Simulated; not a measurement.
# Cu(111) / 1 layer Ni(111) / Cu(111): resistance against film thickness, part 2 of 3

Aim: what a thin film of another metal adds to the resistance, first Cu(111) / 1 layer Ni(111) / Cu(111).

unnamed code; plane-wave DFT, PBE, PAW files, collinear spin; ballistic transport by layer matching (Landauer), zero bias; PAW set soft_1.

So far. Step 4 (With 3 layers, k-mesh 17×17×1, film layers 3): The conductance of the junction is 7.9e14 S/m², 1.6 % over the 7.8e14 S/m² of the last finished run, within the error estimates, leads' steps apart, of 1.8 and 1.9 %.

### Step 5. With 4 layers, k-mesh 17×17×1, film layers 4

The stack now holds 4 film layers; the k-mesh follows the cell, and the energies span -0.27 to 0.27 eV.

System of this step: Cu(111) / 4 layers Ni(111) / Cu(111). The cell holds 12 atoms: 8 Cu and 4 Ni. Its edges and angles: a = 2.556 Å, b = 2.556 Å, c = 24.431 Å, α = 90.0°, β = 90.0°, γ = 120.0°. It derives from Cu and Ni. Regions: lead, 8 atoms (8 Cu); films, 4 atoms (4 Ni). The structure is stacked along c, and the current runs across the ab planes.

Contents of input.yaml:

```yaml
crystal:
  lattice:
    - [2.5561627297, 0.0, 0.0]
    - [-1.2780813649, 2.2137018601, 0.0]
    - [0.0, 0.0, 24.4307120764]
  atoms:
    - { symbol: Cu, position: [0.0, 0.0, 0.0427146397] }
    - { symbol: Cu, position: [0.3333333333, 0.6666666667, 0.1281439192] }
    - { symbol: Cu, position: [0.6666666667, 0.3333333333, 0.2135731986] }
    - { symbol: Cu, position: [0.0, 0.0, 0.2990024781] }
    - { symbol: Ni, position: [0.3333333333, 0.6666666667, 0.3812878383], spin: 1.0 }
    - { symbol: Ni, position: [0.6666666667, 0.3333333333, 0.4604292794], spin: 1.0 }
    - { symbol: Ni, position: [0.0, 0.0, 0.5395707206], spin: 1.0 }
    - { symbol: Ni, position: [0.3333333333, 0.6666666667, 0.6187121617], spin: 1.0 }
    - { symbol: Cu, position: [0.6666666667, 0.3333333333, 0.7009975219] }
    - { symbol: Cu, position: [0.0, 0.0, 0.7864268014] }
    - { symbol: Cu, position: [0.3333333333, 0.6666666667, 0.8718560808] }
    - { symbol: Cu, position: [0.6666666667, 0.3333333333, 0.9572853603] }
magnetization:
  spin_polarized: true
kpoints:
  mp_grid: { grid: [17, 17, 1] }
hamiltonian:
  xc: pbe
  pseudopotentials: { kind: paw, paw: { folder: soft_1 } }
scf:
  occupations: { method: fermi_dirac, width: 0.1 }
output:
  transmission:
    leads: [[0, 1]]
    kmesh: [32, 32]
    e_range: [-0.27, 0.27]
    de: 0.036
  write_potential: true
  write_density: true
  volumetric_format: npy
```

On the command line:

```sh
> dft run input.yaml --threads 4 --pin off --max-ram 15360MiB --backend cpu --events-out ev --progress --plain --runs-dir out
```

The job ended after 2.3 min (4 threads of Intel Xeon Platinum 8375C at 2.90GHz (Ice Lake), shared host; peak memory 1.4 GiB; 8.4 min of CPU time).

Numbers from this step:

- free energy: -76360.3578 eV
- energy at zero smearing: -76360.2079 eV
- Fermi energy: 16.81 eV
- magnetization: 2.133 μB
- absolute magnetization: 2.502 μB
- step of the lead's potential: 5.4 meV
- estimated errors of the lead's conductance: 0, 2.9, 0.2 % (band edges, k-mesh, distance from neutral)
- lead conductance per cell: 0.7899 G₀
- conductance of the junction: 8.30e14 S/m²
- junction conductance per cell: 0.6064 G₀
- estimated errors of the junction's conductance: 0, 0, 2, 2.2, 0.7 % (energy step, band edges, k-mesh, leads' steps, distance from neutral)
- area resistance that the stack adds (contact term taken off, spin by spin): 0.2798 fΩ m²

Per spin. Table of transmission, zone mean by energy, zero at the Fermi level:

```csv
energy (eV),T up,T down
-0.270,0.560,0.562
-0.234,0.566,0.563
-0.198,0.572,0.577
-0.162,0.577,0.566
-0.126,0.582,0.604
-0.090,0.588,0.596
-0.054,0.594,0.601
-0.018,0.601,0.614
0.018,0.609,0.625
0.054,0.623,0.611
0.090,0.632,0.556
0.126,0.634,0.531
0.162,0.637,0.550
0.198,0.640,0.564
0.234,0.642,0.533
0.270,0.643,0.515
```

The conductance of the junction is 8.3e14 S/m², 4.8 % over the 7.9e14 S/m² of the last finished run.

### Step 6. With 5 layers, k-mesh 17×17×1, film layers 5

The stack now holds 5 film layers; the k-mesh follows the cell, and the energies span -0.27 to 0.27 eV.

System of this step: Cu(111) / 5 layers Ni(111) / Cu(111). The cell holds 15 atoms: 10 Cu and 5 Ni. Its edges and angles: a = 2.556 Å, b = 2.556 Å, c = 30.538 Å, α = 90.0°, β = 90.0°, γ = 120.0°. It derives from Cu and Ni. Regions: lead, 10 atoms (10 Cu); films, 5 atoms (5 Ni). The structure is stacked along c, and the current runs across the ab planes.

input.yaml, the sections that differ from step 5:

```yaml
crystal:
  lattice:
    - [2.5561627297, 0.0, 0.0]
    - [-1.2780813649, 2.2137018601, 0.0]
    - [0.0, 0.0, 30.5383900955]
  atoms:
    - { symbol: Cu, position: [0.0, 0.0, 0.0341717118] }
    - { symbol: Cu, position: [0.3333333333, 0.6666666667, 0.1025151353] }
    - { symbol: Cu, position: [0.6666666667, 0.3333333333, 0.1708585589] }
    - { symbol: Cu, position: [0.0, 0.0, 0.2392019825] }
    - { symbol: Ni, position: [0.3333333333, 0.6666666667, 0.3050302707], spin: 1.0 }
    - { symbol: Ni, position: [0.6666666667, 0.3333333333, 0.3683434236], spin: 1.0 }
    - { symbol: Ni, position: [0.0, 0.0, 0.4316565764], spin: 1.0 }
    - { symbol: Ni, position: [0.3333333333, 0.6666666667, 0.4949697293], spin: 1.0 }
    - { symbol: Ni, position: [0.6666666667, 0.3333333333, 0.5582828822], spin: 1.0 }
    - { symbol: Cu, position: [0.0, 0.0, 0.6241111704] }
    - { symbol: Cu, position: [0.3333333333, 0.6666666667, 0.692454594] }
    - { symbol: Cu, position: [0.6666666667, 0.3333333333, 0.7607980175] }
    - { symbol: Cu, position: [0.0, 0.0, 0.8291414411] }
    - { symbol: Cu, position: [0.3333333333, 0.6666666667, 0.8974848647] }
    - { symbol: Cu, position: [0.6666666667, 0.3333333333, 0.9658282882] }
# magnetization, kpoints, hamiltonian, scf, output: as in step 5
```

The job ended after 3.3 min (4 threads; peak memory 1.9 GiB).

This step gave:

| Property | Result |
| --- | --- |
| free energy | -95450.4518 eV |
| energy at zero smearing | -95450.2650 eV |
| magnetization | 2.757 μB |
| absolute magnetization | 3.219 μB |
| step of the lead's potential | 3 meV |
| estimated errors of the lead's conductance | 0, 2.9, 0.1 % (band edges, k-mesh, distance from neutral) |
| lead conductance per cell | 0.7893 G₀ |
| conductance of the junction | 8.23e14 S/m² |
| junction conductance per cell | 0.6008 G₀ |
| estimated errors of the junction's conductance | 0.4, 0, 2.3, 1.1, 0.1 % (energy step, band edges, k-mesh, leads' steps, distance from neutral) |
| area resistance that the stack adds (contact term taken off, spin by spin) | 0.2903 fΩ m² |

Per spin. The transmission, zone mean by energy, zero at the Fermi level:

```csv
energy (eV),T up,T down
-0.270,0.551,0.529
-0.234,0.562,0.547
-0.198,0.568,0.553
-0.162,0.576,0.565
-0.126,0.578,0.590
-0.090,0.585,0.580
-0.054,0.591,0.620
-0.018,0.599,0.618
0.018,0.609,0.587
0.054,0.607,0.587
0.090,0.612,0.567
0.126,0.620,0.521
0.162,0.626,0.493
0.198,0.630,0.491
0.234,0.634,0.504
0.270,0.639,0.534
```

The conductance of the junction is 8.2e14 S/m², 0.92 % under the 8.3e14 S/m² of the last finished run, within the error estimates, leads' steps apart, of 2 and 2.3 %.

### Step 7. With 6 layers, k-mesh 17×17×1, film layers 6

The stack now holds 6 film layers; the k-mesh follows the cell, and the energies span -0.27 to 0.27 eV.

System of this step: Cu(111) / 6 layers Ni(111) / Cu(111). The cell holds 15 atoms: 9 Cu and 6 Ni. Its edges and angles: a = 2.556 Å, b = 2.556 Å, c = 30.385 Å, α = 90.0°, β = 90.0°, γ = 120.0°. It derives from Cu and Ni. Regions: lead, 9 atoms (9 Cu); films, 6 atoms (6 Ni). The structure is stacked along c, and the current runs across the ab planes.

input.yaml, the sections that differ from step 6:

```yaml
crystal:
  lattice:
    - [2.5561627297, 0.0, 0.0]
    - [-1.2780813649, 2.2137018601, 0.0]
    - [0.0, 0.0, 30.3847737272]
  atoms:
    - { symbol: Cu, position: [0.0, 0.0, 0.0343444738] }
    - { symbol: Cu, position: [0.3333333333, 0.6666666667, 0.1030334213] }
    - { symbol: Cu, position: [0.6666666667, 0.3333333333, 0.1717223689] }
    - { symbol: Cu, position: [0.0, 0.0, 0.2404113165] }
    - { symbol: Ni, position: [0.3333333333, 0.6666666667, 0.3065724129], spin: 1.0 }
    - { symbol: Ni, position: [0.6666666667, 0.3333333333, 0.3702056582], spin: 1.0 }
    - { symbol: Ni, position: [0.0, 0.0, 0.4338389036], spin: 1.0 }
    - { symbol: Ni, position: [0.3333333333, 0.6666666667, 0.4974721489], spin: 1.0 }
    - { symbol: Ni, position: [0.6666666667, 0.3333333333, 0.5611053942], spin: 1.0 }
    - { symbol: Ni, position: [0.0, 0.0, 0.6247386395], spin: 1.0 }
    - { symbol: Cu, position: [0.3333333333, 0.6666666667, 0.690899736] }
    - { symbol: Cu, position: [0.6666666667, 0.3333333333, 0.7595886835] }
    - { symbol: Cu, position: [0.0, 0.0, 0.8282776311] }
    - { symbol: Cu, position: [0.3333333333, 0.6666666667, 0.8969665787] }
    - { symbol: Cu, position: [0.6666666667, 0.3333333333, 0.9656555262] }
# magnetization, kpoints, hamiltonian, scf, output: as in step 6
```

Elapsed: 3.1 min, on 4 threads; peak memory 1.9 GiB.

Numbers from this step:

- free energy: -94664.9826 eV
- energy at zero smearing: -94664.7738 eV
- Fermi energy: 16.90 eV
- magnetization: 3.396 μB
- absolute magnetization: 3.944 μB
- step of the lead's potential: 4.9 meV
- conductance of the junction: 8.04e14 S/m²
- junction conductance per cell: 0.5875 G₀
- estimated errors of the junction's conductance: 0, 0.1, 2, 2, 0.3 % (energy step, band edges, k-mesh, leads' steps, distance from neutral)
- area resistance that the stack adds (contact term taken off, spin by spin): 0.3153 fΩ m²

Per spin. Table of transmission, zone mean by energy, zero at the Fermi level:

```csv
energy (eV),T up,T down
-0.270,0.556,0.548
-0.234,0.547,0.537
-0.198,0.571,0.557
-0.162,0.577,0.613
-0.126,0.581,0.582
-0.090,0.590,0.571
-0.054,0.596,0.609
-0.018,0.604,0.578
0.018,0.602,0.572
0.054,0.602,0.568
0.090,0.620,0.546
0.126,0.631,0.533
0.162,0.634,0.496
0.198,0.637,0.489
0.234,0.641,0.504
0.270,0.646,0.522
```

The conductance of the junction is 8.0e14 S/m², 2.2 % under the 8.2e14 S/m² of the last finished run, within the error estimates, leads' steps apart, of 2.3 and 2 %.

### Step 8. With 7 layers, k-mesh 17×17×1, film layers 7

The stack now holds 7 film layers; the k-mesh follows the cell, and the energies span -0.27 to 0.27 eV.

System of this step: Cu(111) / 7 layers Ni(111) / Cu(111). The cell holds 15 atoms: 8 Cu and 7 Ni. Its edges and angles: a = 2.556 Å, b = 2.556 Å, c = 30.231 Å, α = 90.0°, β = 90.0°, γ = 120.0°. It derives from Cu and Ni. Regions: lead, 8 atoms (8 Cu); films, 7 atoms (7 Ni). The structure is stacked along c, and the current runs across the ab planes.

input.yaml, the sections that differ from step 7:

```yaml
crystal:
  lattice:
    - [2.5561627297, 0.0, 0.0]
    - [-1.2780813649, 2.2137018601, 0.0]
    - [0.0, 0.0, 30.231157359]
  atoms:
    - { symbol: Cu, position: [0.0, 0.0, 0.0345189915] }
    - { symbol: Cu, position: [0.3333333333, 0.6666666667, 0.1035569746] }
    - { symbol: Cu, position: [0.6666666667, 0.3333333333, 0.1725949576] }
    - { symbol: Cu, position: [0.0, 0.0, 0.2416329406] }
    - { symbol: Ni, position: [0.3333333333, 0.6666666667, 0.3081302276], spin: 1.0 }
    - { symbol: Ni, position: [0.6666666667, 0.3333333333, 0.3720868184], spin: 1.0 }
    - { symbol: Ni, position: [0.0, 0.0, 0.4360434092], spin: 1.0 }
    - { symbol: Ni, position: [0.3333333333, 0.6666666667, 0.5], spin: 1.0 }
    - { symbol: Ni, position: [0.6666666667, 0.3333333333, 0.5639565908], spin: 1.0 }
    - { symbol: Ni, position: [0.0, 0.0, 0.6279131816], spin: 1.0 }
    - { symbol: Ni, position: [0.3333333333, 0.6666666667, 0.6918697724], spin: 1.0 }
    - { symbol: Cu, position: [0.6666666667, 0.3333333333, 0.7583670594] }
    - { symbol: Cu, position: [0.0, 0.0, 0.8274050424] }
    - { symbol: Cu, position: [0.3333333333, 0.6666666667, 0.8964430254] }
    - { symbol: Cu, position: [0.6666666667, 0.3333333333, 0.9654810085] }
# magnetization, kpoints, hamiltonian, scf, output: as in step 7
```

It took 3.2 min on 4 threads; peak memory 1.9 GiB; 12 min of CPU time.

Numbers from this step:

```
free energy                                                                : -93879.5133 eV
energy at zero smearing                                                    : -93879.2828 eV
Fermi energy                                                               : 16.99 eV
magnetization                                                              : 4.029 μB
absolute magnetization                                                     : 4.661 μB
step of the lead's potential                                               : 4.8 meV
lead conductance per cell                                                  : 0.7895 G₀
conductance of the junction                                                : 8.01e14 S/m²
junction conductance per cell                                              : 0.5850 G₀
estimated errors of the junction's conductance                             : 0.1, 0.6, 2.1, 2.9, 0.7 % (energy step, band edges, k-mesh, leads' steps, distance from neutral)
area resistance that the stack adds (contact term taken off, spin by spin) : 0.3195 fΩ m²
```

Per spin. Table of transmission, zone mean by energy, zero at the Fermi level:

```
energy (eV)   T up  T down
     -0.270  0.559   0.553
     -0.234  0.554   0.567
     -0.198  0.562   0.551
     -0.162  0.573   0.535
     -0.126  0.583   0.591
     -0.090  0.590   0.579
     -0.054  0.597   0.554
     -0.018  0.603   0.539
      0.018  0.598   0.569
      0.054  0.619   0.612
      0.090  0.631   0.585
      0.126  0.631   0.539
      0.162  0.633   0.470
      0.198  0.638   0.485
      0.234  0.643   0.493
      0.270  0.651   0.491
```

The conductance of the junction is 8.0e14 S/m², 0.44 % under the 8.0e14 S/m² of the last finished run, within the error estimates, leads' steps apart, of 2 and 2.1 %.

### Step 9. With 8 layers, k-mesh 17×17×1, film layers 8

The stack now holds 8 film layers; the k-mesh follows the cell, and the energies span -0.27 to 0.27 eV.

System of this step: Cu(111) / 8 layers Ni(111) / Cu(111). The cell holds 18 atoms: 10 Cu and 8 Ni. Cell: a = 2.556 Å, b = 2.556 Å, c = 36.339 Å, α = 90.0°, β = 90.0°, γ = 120.0°. It derives from Cu and Ni. Regions: lead, 10 atoms (10 Cu); films, 8 atoms (8 Ni). The structure is stacked along c, and the current runs across the ab planes.

input.yaml, the sections that differ from step 8:

```yaml
crystal:
  lattice:
    - [2.5561627297, 0.0, 0.0]
    - [-1.2780813649, 2.2137018601, 0.0]
    - [0.0, 0.0, 36.3388353781]
  atoms:
    - { symbol: Cu, position: [0.0, 0.0, 0.0287171852] }
    - { symbol: Cu, position: [0.3333333333, 0.6666666667, 0.0861515555] }
    - { symbol: Cu, position: [0.6666666667, 0.3333333333, 0.1435859259] }
    - { symbol: Cu, position: [0.0, 0.0, 0.2010202962] }
    - { symbol: Ni, position: [0.3333333333, 0.6666666667, 0.2563409999], spin: 1.0 }
    - { symbol: Ni, position: [0.6666666667, 0.3333333333, 0.309548037], spin: 1.0 }
    - { symbol: Ni, position: [0.0, 0.0, 0.3627550741], spin: 1.0 }
    - { symbol: Ni, position: [0.3333333333, 0.6666666667, 0.4159621111], spin: 1.0 }
    - { symbol: Ni, position: [0.6666666667, 0.3333333333, 0.4691691482], spin: 1.0 }
    - { symbol: Ni, position: [0.0, 0.0, 0.5223761853], spin: 1.0 }
    - { symbol: Ni, position: [0.3333333333, 0.6666666667, 0.5755832223], spin: 1.0 }
    - { symbol: Ni, position: [0.6666666667, 0.3333333333, 0.6287902594], spin: 1.0 }
    - { symbol: Cu, position: [0.0, 0.0, 0.6841109631] }
    - { symbol: Cu, position: [0.3333333333, 0.6666666667, 0.7415453334] }
    - { symbol: Cu, position: [0.6666666667, 0.3333333333, 0.7989797038] }
    - { symbol: Cu, position: [0.0, 0.0, 0.8564140741] }
    - { symbol: Cu, position: [0.3333333333, 0.6666666667, 0.9138484445] }
    - { symbol: Cu, position: [0.6666666667, 0.3333333333, 0.9712828148] }
# magnetization, kpoints, hamiltonian, scf, output: as in step 8
```

Run time: 4.8 min. Hardware: 4 threads; peak memory 2.6 GiB; 18 min of CPU time.

This step gave:

| Property | Result |
| --- | --- |
| free energy | -112969.6052 eV |
| energy at zero smearing | -112969.3372 eV |
| Fermi energy | 16.97 eV |
| magnetization | 4.664 μB |
| absolute magnetization | 5.379 μB |
| step of the lead's potential | 2.9 meV |
| lead conductance per cell | 0.7894 G₀ |
| conductance of the junction | 8.16e14 S/m² |
| junction conductance per cell | 0.5957 G₀ |
| estimated errors of the junction's conductance | 0.3, 0.5, 2.1, 1.6, 0.1 % (energy step, band edges, k-mesh, leads' steps, distance from neutral) |
| area resistance that the stack adds (contact term taken off, spin by spin) | 0.3007 fΩ m² |

Per spin. Transmission, zone mean against energy, zero at the Fermi level:

```
energy (eV)   T up  T down
     -0.270  0.546   0.529
     -0.234  0.533   0.526
     -0.198  0.560   0.550
     -0.162  0.571   0.530
     -0.126  0.574   0.548
     -0.090  0.583   0.589
     -0.054  0.591   0.596
     -0.018  0.597   0.611
      0.018  0.592   0.607
      0.054  0.612   0.554
      0.090  0.614   0.538
      0.126  0.627   0.532
      0.162  0.640   0.512
      0.198  0.643   0.487
      0.234  0.650   0.484
      0.270  0.643   0.502
```

The conductance of the junction is 8.2e14 S/m², 1.8 % over the 8.0e14 S/m² of the last finished run, within the error estimates, leads' steps apart, of 2.1 and 2.1 %.

[end of part 2 of 3]

[Logs are printed without paths, hosts, clocks, repeated set-up lines and the standing remarks that a program may print on its own settings, such as how far it seeks lower states.]

[Hosts, paths, dates, database ids (printed as entryN), source tags and the programs' standing remarks are cut or masked in the printed files.]
